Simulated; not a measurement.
# MgTiS3 (model cell, started as cubic perovskite with Ti in the octahedra), mode at Γ of 121.8i cm⁻¹, pattern of space group no. 26: energy from the parent against largest atomic shift, fitted and tested on a withheld row

System: MgTiS3 (model cell, started as cubic perovskite with Ti in the octahedra), mode at Γ of 121.8i cm⁻¹, pattern of space group no. 26, 2 Mg, 2 Ti and 6 S in the cell. Cell as run: a = 6.520, b = 6.520, c = 4.598 Å, angles 90.0, 90.0, 90.0°, 10 atoms. From the study “MgTiS3 in P4/mbm, a phase reached by a soft mode: a soft mode frozen in”.

Method: DFT PBE, scalar-relativistic, plane waves, PAW; PAW set soft_1. Settings shared by all rows: cutoff 420 eV. Each path keeps the symmetry of its pattern, so a lower phase may lie along a pattern not tried. The starting cell was built on a prototype and not taken from a measurement, so the phase need not exist.

Computed values, one withheld:

| largest atomic shift (Å) | energy from the parent (meV/atom) |
| --- | --- |
| 0 | 0.00 |
| 0.04 | -0.51 |
| 0.08 | -2.05 |
| 0.14 | ? |
| 0.22 | -14.98 |
| 0.32 | -29.12 |
| 0.45 | -45.68 |
| 0.6 | -38.50 |

Q: Choose a law, fit it, and give the withheld energy from the parent (largest atomic shift = 0.14 Å).

**Law.** Measured from the parent, where it is zero, the energy is expanded in even powers of the amplitude, as for a mode whose two signs are alike. In symbols, E = c2 u² + c4 u⁴ + c6 u⁶, with energy from the parent in meV/atom.

**Fit.** Least squares on 6 rows gives c2 = -330.132, c4 = 382.423 and c6 = 659.863.

| largest atomic shift (Å) | computed | fit | computed − fit |
| --- | --- | --- | --- |
| 0.04 | -0.51 | -0.527 | 0.017 |
| 0.08 | -2.05 | -2.097 | 0.047 |
| 0.22 | -14.98 | -15.008 | 0.028 |
| 0.32 | -29.12 | -29.087 | -0.033 |
| 0.45 | -45.68 | -45.691 | 0.011 |
| 0.6 | -38.50 | -38.499 | -0.001 |

The quadratic term is negative, so the parent is unstable along this mode; the fit's minimum lies at u = 0.509 Å, 48.4 meV/atom down.

**Prediction.** At largest atomic shift = 0.14 Å the law predicts -6.319 meV/atom. The computed value is -6.24 meV/atom, 0.079 above the prediction. The row lies between fitted rows, so this is an interpolation. The miss is 2.9 times the rms residual of the fit, 0.027.

Measured cost of this study's runs, whether or not they are used above (PBE, MgTiS3, cutoff 420 eV), all on 4 threads of Arm Neoverse V1, shared host:

| run | atoms | k-mesh | q-mesh | runs | wall time |
| --- | --- | --- | --- | --- | --- |
| SCF | 5 | 4×4×4 | – | 1 | 0.86 s |
| cell relaxation | 5 | 8×8×8 | – | 2 | 5.1 to 8.3 s each |
| SCF | 5 | 8×8×8 | – | 1 | 2.4 s |
| DFPT phonons | 5 | 8×8×8 | – | 1 | 46 s |
| DFPT phonons | 5 | 8×8×8 | 4×4×4 | 1 | 16 min |
| SCF | 10 | 8×6×6 | – | 8 | 9.4 to 10 s each |
| cell relaxation | 10 | 8×6×6 | – | 1 | 75 s |
| cell relaxation | 10 | 6×6×8 | – | 1 | 22 s |
| DFPT phonons | 10 | 6×6×8 | – | 1 | 4.5 min |
| SCF | 20 | 6×6×6 | – | 8 | 27 to 29 s each |
| cell relaxation | 20 | 6×6×6 | – | 1 | 3.3 min |
| SCF | 10 | 6×6×8 | – | 8 | 11 to 35 s each |

[Hosts, paths, dates, database ids (printed as entryN), source tags and the programs' standing remarks are cut or masked in the printed files.]
